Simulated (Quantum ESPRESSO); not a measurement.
# Changing the functional: LDA, GBRV ultrasoft against PBE, 12 surfaces

How far does the work function move when only the functional, its files and their cutoffs are swapped on fixed atoms, and is the shift the same for all surfaces?

Set-up. Quantum ESPRESSO 7.5 (pw.x, pp.x): slabs at the tabulated lattice constant, outer layers relaxed under PBE by the unnamed code (PAW) or by pw.x, 16 to 19 Å of vacuum, cold smearing of 0.02 Ry, SCF threshold 1e-7 Ry, k-spacings of 0.17 to 0.35 Å⁻¹ (2π included); slabs of magnetic metals were started with moments, and † marks those that keep one. The work function is the vacuum level of the electrostatic potential less the Fermi level. Covered slabs use open boundaries (ESM, bc1). The reference is PBE with GBRV ultrasoft files; atoms and mesh stay.

What came out:

| surface | PBE, GBRV (eV) | LDA, GBRV ultrasoft (eV) | shift (eV) | cutoff (Ry), new and old | CPU time, new over old |
| --- | --- | --- | --- | --- | --- |
| Os(0001), 6 layers | 5.33 | 5.67 | +0.34 | 40, 40 | 1.0 |
| Ba(100), 5 layers + Au on top | 5.34 | 5.62 | +0.28 | 40, 40 | 1.4 |
| Nb(110), 5 layers + B on top | 5.45 | 5.63 | +0.18 | 40, 40 | 0.8 |
| V(110), 5 layers + F on hollow | 5.50 | 5.85 | +0.34 | 40, 40 | 1.3 |
| Pt(100), 7 layers | 5.69 | 6.08 | +0.39 | 40, 40 | 1.1 |
| Ba(100), 5 layers + H on top | 5.70 | 5.78 | +0.08 | 40, 40 | 0.9 |
| Mo(110), 5 layers + F on longbridge | 6.17 | 6.51 | +0.34 | 40, 40 | 0.9 |
| Pb(111), 5 layers + O on fcc | 6.34 | 6.73 | +0.39 | 40, 40 | 1.3 |
| Cr(110), 5 layers + F on longbridge | 6.40 | 6.80 | +0.40 | 40, 40 | 1.2 |
| Ni(100), 5 layers + C on top † | 6.53 | 6.82 | +0.29 | 40, 40 | 0.9 |
| Sr(100), 5 layers + Cl on top | 7.66 | 7.79 | +0.14 | 40, 40 | 1.1 |
| Cd(0001), 4 layers + N on hcp | 7.78 | 8.10 | +0.32 | 40, 40 | 1.1 |

What this shows: The shift runs from +0.08 eV (Ba(100), 5 layers + H on top) to +0.40 eV (Cr(110), 5 layers + F on longbridge), with a median of +0.33 eV. It is not rigid: the spread is 0.32 eV. The new level costs 1.1 times the reference's CPU time in the median.

What the numbers leave out: Rows were grouped by their PBE work function; over all 40 surfaces run at this level the shift spans +0.07 to +0.43 eV. Runs that ended in another magnetic state than the reference are left out. Levels carry 0.01 to 0.02 eV of SCF slack. CPU times come from shared hosts of several kinds and are rough.

Measured cost of this study's runs, whether or not they are used above, on shared hosts:

| program | run | level | formula | atoms | k-mesh | cutoff | hardware | runs | wall time |
| --- | --- | --- | --- | --- | --- | --- | --- | --- | --- |
| Quantum ESPRESSO's pw.x | SCF | PBE | Os | 6 | 12×12×1 | 40 Ry | 4 MPI ranks of Intel Xeon Platinum 8488C (Sapphire Rapids) | 1 | 48 s |
| Quantum ESPRESSO's pp.x | post-processing | PBE | Os | 6 | – | – | 4 MPI ranks of Intel Xeon Platinum 8488C (Sapphire Rapids) | 1 | 1.9 s |
| Quantum ESPRESSO's pw.x | SCF | LDA | Os | 6 | 12×12×1 | 40 Ry | 4 MPI ranks of Intel Xeon Platinum 8488C (Sapphire Rapids) | 1 | 48 s |
| Quantum ESPRESSO's pp.x | post-processing | LDA | Os | 6 | – | – | 4 MPI ranks of Intel Xeon Platinum 8488C (Sapphire Rapids) | 1 | 1.7 s |
| Quantum ESPRESSO's pw.x | SCF | PBE | Ba5Au | 6 | 6×6×1 | 40 Ry | 4 MPI ranks of Intel Xeon Platinum 8259CL at 2.50GHz (Skylake/Cascade Lake) | 2 | 5.9 to 6.3 min each |
| Quantum ESPRESSO's pp.x | post-processing | PBE | Ba5Au | 6 | – | – | 4 MPI ranks of Intel Xeon Platinum 8259CL at 2.50GHz (Skylake/Cascade Lake) | 1 | 2.9 s |
| Quantum ESPRESSO's pw.x | SCF | LDA | Ba5Au | 6 | 6×6×1 | 40 Ry | 4 MPI ranks of Intel Xeon Platinum 8259CL at 2.50GHz (Skylake/Cascade Lake) | 1 | 8.7 min |
| Quantum ESPRESSO's pw.x | SCF | PBE | Nb5B; V5F; Pb5O | 6 | 10×10×1 to 12×12×1 | 40 Ry | 4 MPI ranks of Arm Neoverse V2 | 6 | 1.7 to 4.5 min each |
| Quantum ESPRESSO's pp.x | post-processing | PBE | Nb5B; V5F; Pb5O | 6 | – | – | 4 MPI ranks of Arm Neoverse V2 | 3 | 0.79 to 0.98 s each |
| Quantum ESPRESSO's pw.x | SCF | LDA | Nb5B; V5F; Pb5O | 6 | 10×10×1 to 12×12×1 | 40 Ry | 4 MPI ranks of Arm Neoverse V2 | 3 | 1.8 to 3.3 min each |
| Quantum ESPRESSO's pw.x | SCF | PBE | Pt | 7 | 10×10×1 | 40 Ry | 8 MPI ranks of Arm Neoverse V2 | 1 | 36 s |
| Quantum ESPRESSO's pp.x | post-processing | PBE | Pt | 7 | – | – | 8 MPI ranks of Arm Neoverse V2 | 1 | 0.76 s |
| Quantum ESPRESSO's pw.x | SCF | LDA | Pt | 7 | 10×10×1 | 40 Ry | 8 MPI ranks of Arm Neoverse V2 | 1 | 38 s |
| Quantum ESPRESSO's pp.x | post-processing | LDA | Pt | 7 | – | – | 8 MPI ranks of Arm Neoverse V2 | 1 | 0.76 s |
| Quantum ESPRESSO's pw.x | SCF | PBE | various | 5 to 6 | 6×6×1 to 12×12×1 | 40 Ry | 4 MPI ranks of Arm Neoverse V1 | 8 | 2 to 13 min each |
| Quantum ESPRESSO's pp.x | post-processing | PBE | various | 5 to 6 | – | – | 4 MPI ranks of Arm Neoverse V1 | 5 | 0.9 to 1.5 s each |
| Quantum ESPRESSO's pw.x | SCF | LDA | various | 5 to 6 | 6×6×1 to 12×12×1 | 40 Ry | 4 MPI ranks of Arm Neoverse V1 | 4 | 2.2 to 3.5 min each |
| Quantum ESPRESSO's pw.x | SCF | PBE, spin-polarised | Ni5C | 6 | 12×12×1 | 40 Ry | 4 MPI ranks of Arm Neoverse V1 | 2 | 3.1 to 16 min each |
| Quantum ESPRESSO's pw.x | SCF | LDA, spin-polarised | Ni5C | 6 | 12×12×1 | 40 Ry | 4 MPI ranks of Arm Neoverse V1 | 1 | 2.7 min |
| Quantum ESPRESSO's pw.x | SCF | PBE | Sr5Cl | 6 | 6×6×1 | 40 Ry | 4 MPI ranks of Intel Xeon 6975P-C (Granite Rapids) | 2 | 2.1 to 3.4 min each |
| Quantum ESPRESSO's pp.x | post-processing | PBE | Sr5Cl | 6 | – | – | 4 MPI ranks of Intel Xeon 6975P-C (Granite Rapids) | 1 | 1.9 s |
| Quantum ESPRESSO's pw.x | SCF | LDA | Sr5Cl | 6 | 6×6×1 | 40 Ry | 4 MPI ranks of Intel Xeon 6975P-C (Granite Rapids) | 1 | 3.9 min |

Each time is that of one step. Some steps read the files of earlier runs, which need not all be listed here.
